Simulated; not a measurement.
# 1T-HgF2 monolayer in a perpendicular field, part 2 of 2

Aim: how the 1T-HgF2 monolayer screens a field along its normal, and what the field does to its bands. A positive field points along +c.

Plane-wave DFT, PBE-D3(BJ), built-in PAW.

So far, gap on the k-mesh (eV): step 2 (relaxation) 1.86.

## Step 3: Atoms held, field 0

A sawtooth potential applies the field, turning back in the middle of the vacuum. With the dipole correction the typed value is the field outside the slab. The induced dipole is small, so the SCF threshold is tight.

The cell differs from the one that the last finished run ended in (c 35.393 → 20.029 Å).

The input, input.yaml:

```yaml
crystal:
  lattice:
    - [3.6658935828, 0.0, 0.0]
    - [-1.8329467914, 3.1747569702, 0.0]
    - [0.0, 0.0, 20.0292910515]
  atoms:
    - { symbol: F, position: [0.6666666667, 0.3333333333, 0.4493419151] }
    - { symbol: Hg, position: [0.0, 0.0, 0.5] }
    - { symbol: F, position: [0.3333333333, 0.6666666667, 0.5506580849] }
kpoints:
  mp_grid: { grid: [18, 18, 1] }
  band_path:
    path: [[0, 0, 0], [0.5, 0, 0], [0.33333333, 0.33333333, 0], [0, 0, 0]]
    npoints: 16
hamiltonian:
  xc: pbe
  dispersion: d3bj
scf:
  occupations: { method: fermi_dirac, width: 0.02585 }
  convergence: { dr2_threshold: 1.0e-10 }
efield:
  axis: 3
  dipole_correction: true
  ramp_position: 0.97
  ramp_width: 0.06
  amplitude: 0
output:
  dos: { projected: true, e_range: [-6, 5] }
  write_potential: true
  write_density: true
  volumetric_format: npy
  elf: true
```

On the command line:

```bash
$ dft run input.yaml --threads 2 --pin off --max-ram 3072MiB --backend cpu --events-out ev --progress --plain --runs-dir out
```

Numbers of over 12 decimals in the logs are rounded to 6 here.

The program printed:

```text
[...]
Crystal: 3 atoms, lattice volume = 233.107 Å³
Basis set: ecut = 420 eV, 4531 PW (Γ)
Bands: 21, of which v1, the nominal top of the filled ones, is band 17 counted from 1 (16 counted from 0)
Symmetry: 6 space group operations
k-points: 37 of 324 (time reversal used)
[...]
SCF iter   1: F=—  HF=-15428.904961 eV  |F-HF|=—  |Δ(HF+E_count)|=         —  Δρ=1.02e-3  dr2=1.17e-3  ethr=1.77e-3  p=0.000 e·Å  D=9.98e-14 V/Å  ΔV_dip=-0.00 eV  dr2_dipole=1.88e-13  V_vac-E_F(+/−)=7.13/7.13 eV  ⟨swp⟩=7.3  Hψ=4140  notcnv=0
efield: sawtooth ramp at fractional position 0.9700 (set: `efield.ramp_position`, or a place that a band, a saddle search or an elastic batch's reference lends), width 0.0600; the density the first Hamiltonian is built on has a dipole p = 0.000 e·Å; the dipole correction subtracts the counter field D = 9.98e-14 V/Å, which shifts the + side's vacuum level by -0.00 eV against the − side's; the planar-averaged density in the ramp window peaks in size at 3.3e-6 e/Å³
[...]
SCF iter   2: F=—  HF=-15428.907577 eV  |F-HF|=—  |Δ(HF+E_count)|=   2.62e-3  Δρ=4.75e-4  dr2=3.38e-4  ethr=3.44e-6  p=-0.000 e·Å  D=-1.20e-7 V/Å  ΔV_dip=0.00 eV  dr2_dipole=3.35e-12  V_vac-E_F(+/−)=7.17/7.17 eV  ⟨swp⟩=3.1  Hψ=2033  notcnv=0
[...]
SCF iter   9: F=-15428.908939 eV  HF=-15428.908939 eV  |F-HF|=1.82e-11  |Δ(HF+E_count)|=   1.94e-9  Δρ=1.40e-7  dr2=2.79e-11  ethr=1.00e-12  p=0.000 e·Å  D=3.30e-7 V/Å  ΔV_dip=-0.00 eV  dr2_dipole=8.75e-13  V_vac-E_F(+/−)=7.23/7.23 eV  ⟨swp⟩=5.3  Hψ=2558  notcnv=0
SCF 1 converged in 9 iterations: F = -15428.908939 eV  dr2 = 2.79e-11
[...]
NSCF: frozen V_eff on 49 k-points
efield: sawtooth ramp at fractional position 0.9700 (kept from the solve that this one continues, or follows in the run), width 0.0600; the density the first Hamiltonian is built on has a dipole p = 0.000 e·Å; the dipole correction subtracts the counter field D = 3.30e-7 V/Å, which shifts the + side's vacuum level by -0.00 eV against the − side's; the planar-averaged density in the ramp window peaks in size at 3.3e-6 e/Å³
[...]
SCF converged after 9 iterations
Free energy (F): -15428.908939 eV
[...]
Internal energy: -15428.908939 eV  (E = F + TS)
E sigma→0 (E₀):  -15428.908939 eV
Fermi energy:    -4.433509 eV
Dipole field:    D = -0.000001 V/Å  (p = -0.000001 e·Å, saw-weighted, corrected)
Work function:   Φ+ = 7.2269 eV   Φ− = 7.2271 eV
Levels:          The Fermi level and band energies are counted from a zero that moves with the ramp; work functions are not
[...]
--- Band table (eV; the first three rows and the last of 37) ---
  k-point 0: bands = [... 13 lower, -7.2916, -6.9276, -5.3901, -5.3901, -3.5297, 1.0618, 2.5414, 3.1122]
  k-point 1: bands = [... 13 lower, -7.1385, -6.9127, -5.4372, -5.4025, -3.4538, 1.1221, 2.5841, 3.1611]
  k-point 2: bands = [... 13 lower, -7.0216, -6.8730, -5.5690, -5.4357, -3.2353, 1.2965, 2.7113, 3.3070]
  k-point 36: bands = [... 13 lower, -7.3474, -7.3474, -6.0031, -6.0031, -0.5028, 4.3704, 4.5735, 4.5735]
```

Run time: 8.6 s. Hardware: 2 threads of Intel Xeon Platinum 8488C (Sapphire Rapids), shared host; peak memory 0.58 GiB.

The column dr2 measures how far the density is from self-consistency, as an energy; F and HF (Harris–Foulkes) agree once it is small.

This step gave:

```yaml
dipole_along_the_normal: -1.08e-6 e·Å
gap_along_the_path: 1.860 eV
smallest_direct_gap_along_the_path: 1.860 eV
ionisation_energy_upper_face: 8.183 eV
electron_affinity_upper_face: 6.323 eV
gap_the_smaller_of_path_and_mesh: 1.860 eV
```

Running mean over a fixed 2.5 Å (it still follows the layers) of the planar mean; the ramp of the sawtooth is left out. The electron's electrostatic potential energy less the Fermi level by z:

```csv
z (Å),electron's electrostatic potential energy less the Fermi level (eV)
3.0,7.23
3.5,7.23
4.0,7.23
4.5,7.23
5.0,7.23
5.5,7.23
6.0,7.22
6.5,7.21
7.0,7.12
7.5,6.42
8.0,4.63
8.5,2.04
9.0,-0.843
9.5,-3.37
10.0,-4.52
10.5,-3.48
11.0,-1.01
11.5,1.87
12.0,4.50
12.5,6.35
13.0,7.11
13.5,7.21
14.0,7.22
14.5,7.23
15.0,7.23
15.5,7.23
16.0,7.23
16.5,7.23
17.0,7.23
```

The density of states has structure finer than the step of the table below, so its rows give means over 0.25 eV, whole bins alone (the curve runs from -6 to 2.9 eV). Peaks (eV: height): -5.590: 14.9, -4.810: 13.5, -4.620: 16.1, -4.400: 14.1, -2.360: 15.5, -1.670: 33.7, -1.120: 14.1.

Density of states against energy, zero at the Fermi level of the run, which the smearing sets inside the gap; means over each step:

energy (eV), density of states (states/eV a cell) and a bar:
```
    -5.75        7.3 ########################
    -5.50        7.5 #########################
    -5.25        3.7 #############
    -5.00        4.1 ##############
    -4.75        7.4 #########################
    -4.50        8.9 ##############################
    -4.25        1.7 ######
    -4.00        2.0 #######
    -3.75        3.5 ############
    -3.50        2.1 #######
    -3.25        4.0 #############
    -3.00        6.4 #####################
    -2.75        4.7 ################
    -2.50        5.4 ##################
    -2.25        1.6 #####
    -2.00        0.0 
    -1.75        4.9 ################
    -1.50        2.7 #########
    -1.25        5.2 #################
    -1.00        2.7 #########
    -0.75        0.0 
    -0.50        0.0 
    -0.25        0.0 
     0.00        0.0 
     0.25        0.0 
     0.50        0.0 
     0.75        0.0 
     1.00        0.3 #
     1.25        0.3 #
     1.50        0.3 #
     1.75        0.4 #
     2.00        0.4 #
     2.25        0.5 ##
     2.50        0.5 ##
     2.75        0.6 ##
```

Projected DOS per atom over height of the atomic layer and energy from the Fermi level. Layers: F Hg F from below.

Ten even steps from '_' (0.0 states/eV) to '@' (6.9 states/eV), each cell a mean:
```
______
______
______
______
______
______
______
______
______
......
......
::..::
______
--__--
--..--
..__..
..::..
__..__
__@@__
__==__
..++..
..++..
```
Columns: height of the atomic layer (Å) from 9 to 11.0; rows upwards: energy from the Fermi level (eV) from -5.96 to 2.86.

Electronic bands along the path, in eV, zero at the Fermi level of the run, which the smearing sets inside the gap:

```csv
point,band 14,band 15,band 16,band 17,band 18,band 19,band 20,band 21
Γ,-2.86,-2.49,-0.96,-0.96,0.90,5.50,6.97,7.55
halfway,-2.69,-2.36,-1.59,-1.10,2.17,6.54,7.79,8.39
M,-3.50,-2.68,-1.66,-1.11,3.63,7.26,8.41,10.06
halfway,-3.01,-2.74,-1.66,-1.31,3.76,7.78,8.56,10.20
K,-2.91,-2.91,-1.57,-1.57,3.93,8.80,9.01,9.01
halfway,-2.75,-2.37,-1.64,-1.22,2.50,6.86,8.02,8.63
Γ,-2.86,-2.49,-0.96,-0.96,0.90,5.50,6.97,7.55
```

Valence density in the ca plane at fractional y = 0.000, with atoms of Hg within 0.2 Å of it. It is the smooth field of the valence electrons, not physical close to the nuclei.

Ten steps, logarithmic in the rise over the least value, from '0' (0 e/Å³) to '9' (15 e/Å³), each cell a mean:
```
00000000000000000000258997410000000000000000
00000000000000000000136775210000000000000000
00000000000000000000113432100000000000000000
00000000000000000000111111110000000000000000
00000000000000000000111111110000000000000000
00000000000000000000111111110000000000000000
00000000000000000000112222100000000000000000
00000000000000000000124554200000000000000000
00000000000000000000147886310000000000000000
00000000000000000000258998410000000000000000
```
Columns run along c (16.0 Å, from fractional 0.08 to 0.87 of the cell), rows up along a (3.7 Å). Atoms in or near the plane, at fractional coordinates: Hg at (0.50, 0.00).

ELF in the ca plane at fractional y = 0.000, with atoms of Hg within 0.2 Å of it. It is the smooth field of the valence electrons, not physical close to the nuclei.

Ten even steps from '0' (0.00) to '9' (0.66), each cell a mean:
```
00000000000000000001367987521000000000000000
00000000000000000000146776310000000000000000
00000000000000000000113442110000000000000000
00000000000000000012221111222100000000000000
00000000000000000024541002453100000000000000
00000000000000000013431001343100000000000000
00000000000000000001111221111000000000000000
00000000000000000000124664210000000000000000
00000000000000000001257887420000000000000000
00000000000000000001368997531000000000000000
```
Columns run along c (16.0 Å, from fractional 0.08 to 0.87 of the cell), rows up along a (3.7 Å). Atoms in or near the plane, at fractional coordinates: Hg at (0.50, 0.00).

Electrostatic potential energy in the ca plane at fractional y = 0.000, with atoms of Hg within 0.2 Å of it. With pseudopotentials it is smooth inside the atoms' cores, unlike the true potential.

Ten even steps from '0' (-38 eV) to '9' (3 eV), each cell a mean:
```
99999999999999999999830000589999999999999999
99999999999999999999862002789999999999999999
99999999999999999999987557899999999999999999
99999999999999999999998889999999999999999999
99999999999999999999999999999999999999999999
99999999999999999999999999999999999999999999
99999999999999999999988778999999999999999999
99999999999999999999974225899999999999999999
99999999999999999999840000689999999999999999
99999999999999999999730000489999999999999999
```
Columns run along c (16.0 Å, from fractional 0.08 to 0.87 of the cell; values clipped at the 3rd and 97th percentile), rows up along a (3.7 Å). Atoms in or near the plane, at fractional coordinates: Hg at (0.50, 0.00).

The gap is 1.86 eV, with the valence edge 8.18 eV and the conduction edge 6.32 eV under the upper vacuum level. Spin-orbit coupling, left out in this run, matters for the bands of elements this heavy.

## Step 4: Single point, field 0.1 V/Å

input.yaml, as its differences from that of step 3:

```diff
@@ -25,5 +25,4 @@
   ramp_width: 0.06
-  amplitude: 0
+  amplitude: 0.1
 output:
-  dos: { projected: true, e_range: [-6, 5] }
   write_potential: true
@@ -31,2 +30 @@
   volumetric_format: npy
-  elf: true
```

The program printed:

```text
[...]
Crystal: 3 atoms, lattice volume = 233.107 Å³
Basis set: ecut = 420 eV, 4531 PW (Γ)
Bands: 21, of which v1, the nominal top of the filled ones, is band 17 counted from 1 (16 counted from 0)
Symmetry: 6 space group operations
k-points: 37 of 324 (time reversal used)
[...]
--- Band table (eV; the first three rows and the last of 37) ---
  k-point 0: bands = [... 13 lower, -7.2919, -6.9275, -5.3901, -5.3901, -3.5301, 1.0527, 2.3403, 3.0430]
  k-point 1: bands = [... 13 lower, -7.1394, -6.9123, -5.4373, -5.4025, -3.4542, 1.1128, 2.3854, 3.0830]
  k-point 2: bands = [... 13 lower, -7.0230, -6.8721, -5.5691, -5.4358, -3.2357, 1.2864, 2.5202, 3.2020]
  k-point 36: bands = [... 13 lower, -7.3524, -7.3432, -6.0066, -5.9997, -0.5031, 4.3678, 4.5603, 4.5838]
[key lines of the parts left out:]
SCF converged after 11 iterations
Free energy (F): -15428.909746 eV
Fermi energy:    -4.433741 eV
Dipole field:    D = 0.012541 V/Å  (p = 0.016156 e·Å, saw-weighted, corrected)
```

It took 9.1 s on 2 threads; peak memory 0.53 GiB.

The dipole is 0.0162 e·Å, and the gap 1.860 eV.

## Step 5: Single point, field -0.1 V/Å

input.yaml, as its differences from that of step 4:

```diff
@@ -25,3 +25,3 @@
   ramp_width: 0.06
-  amplitude: 0.1
+  amplitude: -0.1
 output:
```

The program printed:

```text
[...]
Crystal: 3 atoms, lattice volume = 233.107 Å³
Basis set: ecut = 420 eV, 4531 PW (Γ)
Bands: 21, of which v1, the nominal top of the filled ones, is band 17 counted from 1 (16 counted from 0)
Symmetry: 6 space group operations
k-points: 37 of 324 (time reversal used)
[...]
--- Band table (eV; the first three rows and the last of 37) ---
  k-point 0: bands = [... 13 lower, -7.2919, -6.9275, -5.3901, -5.3901, -3.5301, 1.0527, 2.3403, 3.0430]
  k-point 1: bands = [... 13 lower, -7.1394, -6.9123, -5.4373, -5.4025, -3.4542, 1.1128, 2.3854, 3.0830]
  k-point 2: bands = [... 13 lower, -7.0230, -6.8721, -5.5691, -5.4358, -3.2357, 1.2864, 2.5202, 3.2020]
  k-point 36: bands = [... 13 lower, -7.3524, -7.3432, -6.0066, -5.9997, -0.5031, 4.3678, 4.5603, 4.5838]
[key lines of the parts left out:]
SCF converged after 11 iterations
Free energy (F): -15428.909746 eV
Fermi energy:    -4.433741 eV
Dipole field:    D = -0.012541 V/Å  (p = -0.016156 e·Å, saw-weighted, corrected)
```

Wall time 9.3 s (2 threads); peak memory 0.55 GiB; 18 s of CPU time.

The dipole is -0.0162 e·Å, and the gap 1.860 eV.

## Step 6: Response, atoms held

This step: plane-wave DFT, PBE-D3(BJ), built-in PAW; response to a field along the normal, atoms held.

The dipoles give the slope, and the difference of two potentials shows where the field is screened.

This step gave:

```
equivalent conductor thickness p/(ε₀AE) : 2.512 Å
distance between the outer atoms        : 2.029 Å
```

The dipole of the cell by applied field:

```csv
applied field (V/Å),dipole of the cell (e·Å)
-0.1000,-0.0162
0.0000,-1.1e-6
0.1000,0.0162
```

Local field over the applied field, running mean. From the potentials at -0.1 and 0.1 V/Å; running mean over 2.5 Å. Local field over applied field against z:

z (Å), local field over applied field and a bar from the least value:
```
     4.01      1.000 ##############################
     4.45      1.000 ##############################
     4.90      1.000 ##############################
     5.19      1.000 ##############################
     5.64      0.998 ##############################
     6.08      0.995 ##############################
     6.53      0.984 #############################
     6.97      0.955 ############################
     7.27      0.915 ###########################
     7.71      0.824 #######################
     8.16      0.700 ##################
     8.61      0.556 ############
     9.05      0.419 ######
     9.35      0.338 ###
     9.79      0.265 
    10.24      0.265 
    10.68      0.338 ###
    10.98      0.419 ######
    11.42      0.556 ############
    11.87      0.700 ##################
    12.31      0.824 #######################
    12.76      0.915 ###########################
    13.06      0.955 ############################
    13.50      0.984 #############################
    13.95      0.995 ##############################
    14.39      0.998 ##############################
    14.84      1.000 ##############################
    15.13      1.000 ##############################
    15.58      1.000 ##############################
    16.02      1.000 ##############################
```

Electrons, planar mean, per unit field. The induced electron density by z:

z (Å), induced electron density (e/Å³ per V/Å) and a bar from the least value:
```
     4.01    0.00000 ###############
     4.45    0.00000 ###############
     4.90    0.00000 ###############
     5.19    0.00000 ###############
     5.64    0.00000 ###############
     6.08    0.00002 ###############
     6.53    0.00006 ###############
     6.97    0.00019 ################
     7.27    0.00039 #################
     7.71    0.00108 #####################
     8.16    0.00246 ############################
     8.61    0.00281 ##############################
     9.05    0.00262 #############################
     9.35    0.00212 ##########################
     9.79   -0.00009 ###############
    10.24    0.00009 ###############
    10.68   -0.00212 ####
    10.98   -0.00262 #
    11.42   -0.00281 
    11.87   -0.00246 ##
    12.31   -0.00108 #########
    12.76   -0.00039 #############
    13.06   -0.00019 ##############
    13.50   -0.00006 ###############
    13.95   -0.00002 ###############
    14.39    0.00000 ###############
    14.84    0.00000 ###############
    15.13    0.00000 ###############
    15.58    0.00000 ###############
    16.02    0.00000 ###############
```

The smaller of the gaps on the path and on the k-mesh, counted as 0 under 0.03 eV. The gap stays at 1.86 eV for applied field from -0.1 to 0.1 V/Å.

By hand: between -0.1 and 0.1 V/Å the dipole changes by 0.03231 e·Å, a slope of 0.1616 e·Å²/V. A perfect conductor of thickness t has p = ε₀AEt, so t = 180.95 × 0.1616 / 11.638 = 2.51 Å (e/ε₀ = 180.95 V·Å, A in Å²).

The induced dipole is that of a conductor 2.51 Å thick.

## Step 7: What came out

| Property | Result |
| --- | --- |
| gap without field | 1.86 eV |
| ionisation energy, upper face | 8.18 eV |
| electron affinity, upper face | 6.32 eV |
| equivalent conductor thickness, atoms held | 2.51 Å |

What this shows: The induced dipole equals that of a perfect conductor 2.51 Å thick, while the outer atoms lie 2.03 Å apart; an out-of-plane ε follows only once a thickness t is chosen, by 1 − 1/ε = 2.51 Å / t. The gap stays within 0.01 eV of 1.86 eV over the fields run, up to 0.1 V/Å in size. Semilocal functionals give gaps that are too small, and excitons are not included. Spin-orbit coupling is left out, which matters for the bands of elements this heavy.

[Logs are printed without paths, hosts, clocks, repeated set-up lines and the standing remarks that a program may print on its own settings, such as how far it seeks lower states.]

[Hosts, paths, dates, database ids (printed as entryN), source tags and the programs' standing remarks are cut or masked in the printed files.]

[Maps of the electrostatic potential energy from the program leave out the sawtooth potential of an applied field or a dipole correction, so their vacuum need not be flat; planar profiles and work functions include it.]
